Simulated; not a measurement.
# Thickness series of a Mo/SiC/Mo junction, part 2 of 3

Aim: the conductance of Mo/SiC/Mo junctions as the barrier thickens. Both electrodes are Mo bcc(001); the barrier is SiC zinc blende(001) (C and C faces). In the first transport cell, after relaxation, the nearest pair of electrode and barrier is Mo–C at 2.11 Å, at a slant, at the lower face and Mo–C at 2.13 Å, at a slant, at the upper one. All share a net of side 3.097 Å, which strains the lower electrode by -1.7 % and the barrier by +0.0 %, against typed lattice constants near PBE's. The first steps treat the bulk electrodes alone.

PBE DFT, plane waves, PAW files (the session's first sound run).

So far, transmission at the Fermi level (a spin, zone mean): step 4 (transmission over a wide range of energy) 0.00324. Also channels of the lower lead: step 4 1.40.

### 5. Conductance on a fine mesh, atomic planes in the barrier 5, gap between the electrodes 7.3 Å

System of this step: Mo/SiC/Mo. The cell holds 27 atoms: 22 Mo, 3 C and 2 Si. Cell: a = 3.097 Å, b = 3.097 Å, c = 53.471 Å, α = 90.0°, β = 90.0°, γ = 90.0°. Regions: left electrode, 11 atoms (11 Mo); barrier, 5 atoms (3 C and 2 Si); right electrode, 11 atoms (11 Mo). Vacuum lies along c.

The conductance needs T(E) within ten thermal energies of the Fermi level, on steps under 1.5 kT, and a finer mesh (26×26), since the current can rest on few wavevectors.

input.yaml reads:

```yaml
crystal:
  lattice:
    - [3.097, 0.0, 0.0]
    - [0.0, 3.097, 0.0]
    - [0.0, 0.0, 53.4710762776]
  atoms:
    - { symbol: Mo, position: [0.0, 0.0, 0.1309118964] }
    - { symbol: Mo, position: [0.5, 0.5, 0.1608929523] }
    - { symbol: Mo, position: [0.0, 0.0, 0.1908740081] }
    - { symbol: Mo, position: [0.5, 0.5, 0.220855064] }
    - { symbol: Mo, position: [0.0, 0.0, 0.2508361198] }
    - { symbol: Mo, position: [0.5, 0.5, 0.2808171757] }
    - { symbol: Mo, position: [0.0, 0.0, 0.3107982315] }
    - { symbol: Mo, position: [0.5, 0.5, 0.3407792874] }
[... 15 atom lines left out ...]
    - { symbol: Mo, position: [0.5, 0.5, 0.779144936] }
    - { symbol: Mo, position: [0.0, 0.0, 0.8091259919] }
    - { symbol: Mo, position: [0.5, 0.5, 0.8391070477] }
    - { symbol: Mo, position: [0.0, 0.0, 0.8690881036] }
kpoints:
  mp_grid: { grid: [10, 10, 1] }
scf:
  occupations: { method: fermi_dirac, width: 0.1 }
  max_iter: 150
hamiltonian:
  xc: pbe
output:
  transmission:
    kmesh: [26, 26]
    e_range: [-0.26, 0.27]
    de: 0.0375
    leads: [[4, 5], [21, 22]]
```

Command:

```bash
$ dft run input.yaml --threads 4 --pin off --max-ram 12288MiB --backend cpu --events-out ev --progress --plain --runs-dir out
```

Elapsed: 7.2 min, on 4 threads of Arm Neoverse V2, shared host; peak memory 3.7 GiB.

This step gave:

```yaml
free_energy: -111050.2747 eV
fermi_energy: 14.16 eV
transmission_at_the_fermi_level_a_spin_zone_mean: 0.06723
channels_of_the_lower_lead: 1.618
channels_of_the_upper_lead: 1.559
potential_step_in_the_lower_lead: 50.7 meV
ballistic_conductance_of_the_lower_lead: 1.27e15 S/m²
potential_step_in_the_upper_lead: 19.5 meV
ballistic_conductance_of_the_upper_lead: 1.27e15 S/m²
junction_conductance: 5.54e13 S/m²
error_estimates_by_source_in_the_log_s_order: 0.9, 0.9, 22.6, 40.8, 2.4 %
resistance_area_product_beyond_the_leads: 0.01726 Ω um²
```

One spin. Transmission, zone mean against energy, zero at the Fermi level:

```csv
energy (eV),"transmission, zone mean"
-0.260,0.0861
-0.223,0.0812
-0.185,0.0806
-0.147,0.0701
-0.110,0.0701
-0.072,0.0684
-0.035,0.0656
0.003,0.0672
0.040,0.0713
0.077,0.0753
0.115,0.0807
0.152,0.0825
0.190,0.0876
0.228,0.0899
0.265,0.108
```

One spin. The open channels, zone mean by energy, zero at the Fermi level:

| energy (eV) | lower lead | upper lead |
| --- | --- | --- |
| -0.260 | 1.57 | 1.53 |
| -0.223 | 1.57 | 1.57 |
| -0.185 | 1.64 | 1.61 |
| -0.147 | 1.60 | 1.61 |
| -0.110 | 1.61 | 1.61 |
| -0.072 | 1.59 | 1.58 |
| -0.035 | 1.55 | 1.52 |
| 0.003 | 1.62 | 1.56 |
| 0.040 | 1.57 | 1.59 |
| 0.077 | 1.59 | 1.57 |
| 0.115 | 1.69 | 1.68 |
| 0.152 | 1.71 | 1.71 |
| 0.190 | 1.83 | 1.77 |
| 0.228 | 1.92 | 1.88 |
| 0.265 | 1.98 | 1.97 |

Transmission over k1 and k2. At 0.0025 eV from the Fermi level.

Ten even steps from '_' (0.000) to '@' (0.864):
```
..____..____________--::------::--____________..____
..____..____________::__::::::__::____________..____
..____::____________::__________::____________::____
____::__________________________________________::__
____________________________________________________
__________________________..________________________
____________________________________________________
________________________..__..______________________
________________________##__##______________________
....__________________::@@::@@::__________________..
....________________..==**--**==..________________..
........____________..++**::**++..____________......
......______________..++++::++++..______________....
........____________..++**::**++..____________......
....________________..==**--**==..________________..
....__________________::@@::@@::__________________..
________________________##__##______________________
________________________..__..______________________
____________________________________________________
__________________________..________________________
____________________________________________________
____::__________________________________________::__
..____::____________::__________::____________::____
..____..____________::__::::::__::____________..____
..____..____________--::------::--____________..____
..____..____________++::--==--::++____________..____
```
Columns: k1 (b1) from -0.5 to 0.462; rows upwards: k2 (b2) from -0.5 to 0.462.

G = 5.5e13 S/m² (1/G = 0.0181 Ω µm²). The largest error estimate is 41 %, from the leads' potential steps. In the worse lead the potential repeats within 51 meV, which the program flags as too much for a lead, so G carries that doubt. By hand, Landauer's formula with T at one energy: G = (e²/h) ΣT / A = 3.874e-5 S × 0.134 / 9.591 Å² = 5.4e13 S/m², with T summed over both spins. The printed value averages T over the Fermi window and is 1.0 times this.

### 6. Conductance on a fine mesh, atomic planes in the barrier 7, gap between the electrodes 9.49 Å

System of this step: Mo/SiC/Mo. The cell holds 29 atoms: 22 Mo, 4 C and 3 Si. Its edges and angles: a = 3.097 Å, b = 3.097 Å, c = 55.660 Å, α = 90.0°, β = 90.0°, γ = 90.0°. Regions: left electrode, 11 atoms (11 Mo); barrier, 7 atoms (4 C and 3 Si); right electrode, 11 atoms (11 Mo). Vacuum lies along c.

Barrier layers are added or taken out in the middle, and the relaxed faces stay.

input.yaml reads:

```yaml
crystal:
  lattice:
    - [3.097, 0.0, 0.0]
    - [0.0, 3.097, 0.0]
    - [0.0, 0.0, 55.6595838615]
  atoms:
    - { symbol: Mo, position: [0.0, 0.0, 0.1257645048] }
    - { symbol: Mo, position: [0.5, 0.5, 0.1545667202] }
    - { symbol: Mo, position: [0.0, 0.0, 0.1833689356] }
    - { symbol: Mo, position: [0.5, 0.5, 0.212171151] }
    - { symbol: Mo, position: [0.0, 0.0, 0.2409733664] }
    - { symbol: Mo, position: [0.5, 0.5, 0.2697755818] }
    - { symbol: Mo, position: [0.0, 0.0, 0.2985777973] }
    - { symbol: Mo, position: [0.5, 0.5, 0.3273800127] }
[... 17 atom lines left out ...]
    - { symbol: Mo, position: [0.0, 0.0, 0.787828849] }
    - { symbol: Mo, position: [0.5, 0.5, 0.8166310644] }
    - { symbol: Mo, position: [0.0, 0.0, 0.8454332798] }
    - { symbol: Mo, position: [0.5, 0.5, 0.8742354952] }
kpoints:
  mp_grid: { grid: [10, 10, 1] }
scf:
  occupations: { method: fermi_dirac, width: 0.1 }
  max_iter: 150
hamiltonian:
  xc: pbe
output:
  transmission:
    kmesh: [26, 26]
    e_range: [-0.26, 0.27]
    de: 0.0375
    leads: [[4, 5], [23, 24]]
```

It took 7.6 min on 4 threads; peak memory 4 GiB.

Numbers from this step:

| Item | Value |
| --- | --- |
| free energy | -111937.4242 eV |
| Fermi energy | 14.00 eV |
| transmission at the Fermi level (a spin, zone mean) | 0.01481 |
| potential step in the lower lead | 50.8 meV |
| potential step in the upper lead | 19.4 meV |
| junction conductance | 1.27e13 S/m² |
| error estimates by source, in the log's order | 0.3, 1, 28.2, 56.5, 1.4 % |
| resistance-area product beyond the leads | 0.07824 Ω um² |

One spin. The transmission, zone mean by energy, zero at the Fermi level:

| energy (eV) | transmission, zone mean |
| --- | --- |
| -0.260 | 0.0214 |
| -0.223 | 0.0198 |
| -0.185 | 0.0210 |
| -0.147 | 0.0170 |
| -0.110 | 0.0180 |
| -0.072 | 0.0176 |
| -0.035 | 0.0181 |
| 0.003 | 0.0148 |
| 0.040 | 0.0144 |
| 0.077 | 0.0162 |
| 0.115 | 0.0185 |
| 0.152 | 0.0215 |
| 0.190 | 0.0204 |
| 0.228 | 0.0190 |
| 0.265 | 0.0206 |

One spin. The open channels, zone mean by energy, zero at the Fermi level:

```
energy (eV)  lower lead  upper lead
     -0.260        1.57        1.53
     -0.223        1.57        1.57
     -0.185        1.64        1.61
     -0.147        1.60        1.61
     -0.110        1.61        1.61
     -0.072        1.59        1.58
     -0.035        1.52        1.52
      0.003        1.62        1.56
      0.040        1.57        1.59
      0.077        1.59        1.57
      0.115        1.69        1.68
      0.152        1.71        1.71
      0.190        1.83        1.77
      0.228        1.92        1.88
      0.265        1.98        1.97
```

Transmission over k1 and k2. At 0.0025 eV from the Fermi level.

Values, 12 rows by 16 columns, each cell a mean:
```
0.043 0.019 0.007 0.000 0.000 0.001 0.016 0.062 0.096 0.039 0.007 0.000 0.000 0.001 0.011 0.026
0.026 0.027 0.001 0.000 0.000 0.000 0.003 0.037 0.075 0.020 0.000 0.000 0.000 0.000 0.008 0.033
0.000 0.000 0.000 0.000 0.000 0.000 0.001 0.004 0.008 0.002 0.000 0.000 0.000 0.000 0.000 0.000
0.006 0.002 0.000 0.000 0.001 0.002 0.002 0.003 0.004 0.002 0.002 0.002 0.000 0.000 0.000 0.004
0.010 0.005 0.007 0.004 0.004 0.005 0.029 0.102 0.194 0.058 0.019 0.004 0.003 0.007 0.004 0.007
0.007 0.010 0.018 0.007 0.005 0.009 0.056 0.069 0.051 0.063 0.036 0.007 0.004 0.015 0.013 0.009
0.005 0.006 0.017 0.008 0.004 0.008 0.048 0.085 0.102 0.064 0.032 0.006 0.004 0.016 0.010 0.005
0.014 0.006 0.000 0.000 0.003 0.004 0.010 0.058 0.127 0.029 0.007 0.003 0.002 0.000 0.002 0.009
0.000 0.000 0.000 0.000 0.000 0.001 0.001 0.001 0.002 0.000 0.001 0.001 0.000 0.000 0.000 0.000
0.004 0.012 0.000 0.000 0.000 0.000 0.001 0.009 0.013 0.005 0.000 0.000 0.000 0.000 0.004 0.013
0.042 0.024 0.003 0.000 0.000 0.000 0.006 0.065 0.124 0.035 0.001 0.000 0.000 0.001 0.008 0.035
0.042 0.016 0.008 0.000 0.000 0.001 0.031 0.044 0.067 0.034 0.020 0.000 0.000 0.000 0.013 0.021
```
Columns: k1 (b1) from -0.5 to 0.462; rows upwards: k2 (b2) from -0.5 to 0.462.

G = 1.3e13 S/m² (1/G = 0.0790 Ω µm²), 0.23 times the step before of this kind. The largest error estimate is 56 %, from the leads' potential steps. In the worse lead the potential repeats within 51 meV, which the program flags as too much for a lead, so G carries that doubt.

### 7. Conductance, 31 atoms

System of this step: Mo/SiC/Mo. The cell holds 31 atoms: 22 Mo, 5 C and 4 Si. Its edges and angles: a = 3.097 Å, b = 3.097 Å, c = 57.848 Å, α = 90.0°, β = 90.0°, γ = 90.0°. Regions: left electrode, 11 atoms (11 Mo); barrier, 9 atoms (5 C and 4 Si); right electrode, 11 atoms (11 Mo). Vacuum lies along c.

input.yaml reads:

```yaml
crystal:
  lattice:
    - [3.097, 0.0, 0.0]
    - [0.0, 3.097, 0.0]
    - [0.0, 0.0, 57.8480914454]
  atoms:
    - { symbol: Mo, position: [0.0, 0.0, 0.1210065851] }
    - { symbol: Mo, position: [0.5, 0.5, 0.1487191558] }
    - { symbol: Mo, position: [0.0, 0.0, 0.1764317265] }
    - { symbol: Mo, position: [0.5, 0.5, 0.2041442972] }
    - { symbol: Mo, position: [0.0, 0.0, 0.2318568679] }
    - { symbol: Mo, position: [0.5, 0.5, 0.2595694386] }
    - { symbol: Mo, position: [0.0, 0.0, 0.2872820093] }
    - { symbol: Mo, position: [0.5, 0.5, 0.31499458] }
[... 19 atom lines left out ...]
    - { symbol: Mo, position: [0.5, 0.5, 0.7958557028] }
    - { symbol: Mo, position: [0.0, 0.0, 0.8235682735] }
    - { symbol: Mo, position: [0.5, 0.5, 0.8512808442] }
    - { symbol: Mo, position: [0.0, 0.0, 0.8789934149] }
kpoints:
  mp_grid: { grid: [10, 10, 1] }
scf:
  occupations: { method: fermi_dirac, width: 0.1 }
  max_iter: 150
hamiltonian:
  xc: pbe
output:
  transmission:
    kmesh: [26, 26]
    e_range: [-0.26, 0.27]
    de: 0.0375
    leads: [[4, 5], [25, 26]]
```

The job ended after 8.3 min (4 threads; peak memory 4.2 GiB).

One spin. The transmission, zone mean by energy, zero at the Fermi level:

```csv
energy (eV),"transmission, zone mean"
-0.260,0.00444
-0.223,0.00409
-0.185,0.00411
-0.147,0.00383
-0.110,0.00382
-0.072,0.00399
-0.035,0.00459
0.003,0.00426
0.040,0.00434
0.077,0.00482
0.115,0.00540
0.152,0.00590
0.190,0.00598
0.228,0.00569
0.265,0.00620
```

G = 3.5e12 S/m² (1/G = 0.287 Ω µm²), 0.28 times the step before of this kind. The largest error estimate is 43 %, from the leads' potential steps. In the worse lead the potential repeats within 51 meV, which the program flags as too much for a lead, so G carries that doubt.

### 8. Conductance, atomic planes in the barrier 11, gap between the electrodes 13.87 Å

System of this step: Mo/SiC/Mo. The cell holds 33 atoms: 22 Mo, 6 C and 5 Si. Its edges and angles: a = 3.097 Å, b = 3.097 Å, c = 60.037 Å, α = 90.0°, β = 90.0°, γ = 90.0°. Regions: left electrode, 11 atoms (11 Mo); barrier, 11 atoms (6 C and 5 Si); right electrode, 11 atoms (11 Mo). Vacuum lies along c.

input.yaml reads:

```yaml
crystal:
  lattice:
    - [3.097, 0.0, 0.0]
    - [0.0, 3.097, 0.0]
    - [0.0, 0.0, 60.0365990293]
  atoms:
    - { symbol: Mo, position: [0.0, 0.0, 0.1165955453] }
    - { symbol: Mo, position: [0.5, 0.5, 0.1432979127] }
    - { symbol: Mo, position: [0.0, 0.0, 0.1700002801] }
    - { symbol: Mo, position: [0.5, 0.5, 0.1967026474] }
    - { symbol: Mo, position: [0.0, 0.0, 0.2234050148] }
    - { symbol: Mo, position: [0.5, 0.5, 0.2501073822] }
    - { symbol: Mo, position: [0.0, 0.0, 0.2768097496] }
    - { symbol: Mo, position: [0.5, 0.5, 0.303512117] }
[... 21 atom lines left out ...]
    - { symbol: Mo, position: [0.0, 0.0, 0.8032973526] }
    - { symbol: Mo, position: [0.5, 0.5, 0.8299997199] }
    - { symbol: Mo, position: [0.0, 0.0, 0.8567020873] }
    - { symbol: Mo, position: [0.5, 0.5, 0.8834044547] }
kpoints:
  mp_grid: { grid: [10, 10, 1] }
scf:
  occupations: { method: fermi_dirac, width: 0.1 }
  max_iter: 150
hamiltonian:
  xc: pbe
output:
  transmission:
    kmesh: [26, 26]
    e_range: [-0.26, 0.27]
    de: 0.0375
    leads: [[4, 5], [27, 28]]
```

The job ended after 9 min (4 threads; peak memory 4.4 GiB; 30 min of CPU time).

One spin. Table of transmission, zone mean by energy, zero at the Fermi level:

```csv
energy (eV),"transmission, zone mean"
-0.260,0.00155
-0.223,0.00147
-0.185,0.00155
-0.147,0.00132
-0.110,0.00147
-0.072,0.00122
-0.035,0.00120
0.003,0.00102
0.040,9.8e-4
0.077,0.00101
0.115,0.00110
0.152,0.00153
0.190,0.00137
0.228,0.00133
0.265,0.00150
```

G = 8.7e11 S/m² (1/G = 1.15 Ω µm²), 0.25 times the step before of this kind. The largest error estimate is 45 %, from the leads' potential steps. In the worse lead the potential repeats within 51 meV, which the program flags as too much for a lead, so G carries that doubt.

### 9. Conductance, atomic planes in the barrier 13, gap between the electrodes 16.06 Å

System of this step: Mo/SiC/Mo. The cell holds 35 atoms: 22 Mo, 7 C and 6 Si. Its edges and angles: a = 3.097 Å, b = 3.097 Å, c = 62.225 Å, α = 90.0°, β = 90.0°, γ = 90.0°. Regions: left electrode, 11 atoms (11 Mo); barrier, 13 atoms (7 C and 6 Si); right electrode, 11 atoms (11 Mo). Vacuum lies along c.

input.yaml reads:

```yaml
crystal:
  lattice:
    - [3.097, 0.0, 0.0]
    - [0.0, 3.097, 0.0]
    - [0.0, 0.0, 62.2251066132]
  atoms:
    - { symbol: Mo, position: [0.0, 0.0, 0.1124947852] }
    - { symbol: Mo, position: [0.5, 0.5, 0.1382580086] }
    - { symbol: Mo, position: [0.0, 0.0, 0.164021232] }
    - { symbol: Mo, position: [0.5, 0.5, 0.1897844554] }
    - { symbol: Mo, position: [0.0, 0.0, 0.2155476789] }
    - { symbol: Mo, position: [0.5, 0.5, 0.2413109023] }
    - { symbol: Mo, position: [0.0, 0.0, 0.2670741257] }
    - { symbol: Mo, position: [0.5, 0.5, 0.2928373491] }
[... 23 atom lines left out ...]
    - { symbol: Mo, position: [0.5, 0.5, 0.8102155446] }
    - { symbol: Mo, position: [0.0, 0.0, 0.835978768] }
    - { symbol: Mo, position: [0.5, 0.5, 0.8617419914] }
    - { symbol: Mo, position: [0.0, 0.0, 0.8875052148] }
kpoints:
  mp_grid: { grid: [10, 10, 1] }
scf:
  occupations: { method: fermi_dirac, width: 0.1 }
  max_iter: 150
hamiltonian:
  xc: pbe
output:
  transmission:
    kmesh: [26, 26]
    e_range: [-0.26, 0.27]
    de: 0.0375
    leads: [[4, 5], [29, 30]]
```

It took 9.9 min on 4 threads; peak memory 4.6 GiB.

G = 2.6e11 S/m² (1/G = 3.86 Ω µm²), 0.30 times the step before of this kind. The largest error estimate is 39 %, from the leads' potential steps. In the worse lead the potential repeats within 51 meV, which the program flags as too much for a lead, so G carries that doubt.

### 10. Conductance on a fine mesh, atomic planes in the barrier 15, gap between the electrodes 18.25 Å

System of this step: Mo/SiC/Mo. The cell holds 37 atoms: 22 Mo, 8 C and 7 Si. Its edges and angles: a = 3.097 Å, b = 3.097 Å, c = 64.414 Å, α = 90.0°, β = 90.0°, γ = 90.0°. Regions: left electrode, 11 atoms (11 Mo); barrier, 15 atoms (8 C and 7 Si); right electrode, 11 atoms (11 Mo). Vacuum lies along c.

input.yaml reads:

```yaml
crystal:
  lattice:
    - [3.097, 0.0, 0.0]
    - [0.0, 3.097, 0.0]
    - [0.0, 0.0, 64.4136141971]
  atoms:
    - { symbol: Mo, position: [0.0, 0.0, 0.1086726787] }
    - { symbol: Mo, position: [0.5, 0.5, 0.1335605746] }
    - { symbol: Mo, position: [0.0, 0.0, 0.1584484705] }
    - { symbol: Mo, position: [0.5, 0.5, 0.1833363664] }
    - { symbol: Mo, position: [0.0, 0.0, 0.2082242623] }
    - { symbol: Mo, position: [0.5, 0.5, 0.2331121582] }
    - { symbol: Mo, position: [0.0, 0.0, 0.2580000541] }
    - { symbol: Mo, position: [0.5, 0.5, 0.28288795] }
[... 25 atom lines left out ...]
    - { symbol: Mo, position: [0.0, 0.0, 0.8166636336] }
    - { symbol: Mo, position: [0.5, 0.5, 0.8415515295] }
    - { symbol: Mo, position: [0.0, 0.0, 0.8664394254] }
    - { symbol: Mo, position: [0.5, 0.5, 0.8913273213] }
kpoints:
  mp_grid: { grid: [10, 10, 1] }
scf:
  occupations: { method: fermi_dirac, width: 0.1 }
  max_iter: 150
hamiltonian:
  xc: pbe
output:
  transmission:
    kmesh: [26, 26]
    e_range: [-0.26, 0.27]
    de: 0.0375
    leads: [[4, 5], [31, 32]]
```

The job ended after 9.9 min (4 threads; peak memory 4.9 GiB).

G = 7.0e10 S/m² (1/G = 14.3 Ω µm²), 0.27 times the step before of this kind. The largest error estimate is 36 %, from the leads' potential steps. In the worse lead the potential repeats within 51 meV, which the program flags as too much for a lead, so G carries that doubt.

(Continued in part 3 of 3.)

[Logs are printed without paths, hosts, clocks, repeated set-up lines and the standing remarks that a program may print on its own settings, such as how far it seeks lower states.]

[Hosts, paths, dates, database ids (printed as entryN), source tags and the programs' standing remarks are cut or masked in the printed files.]
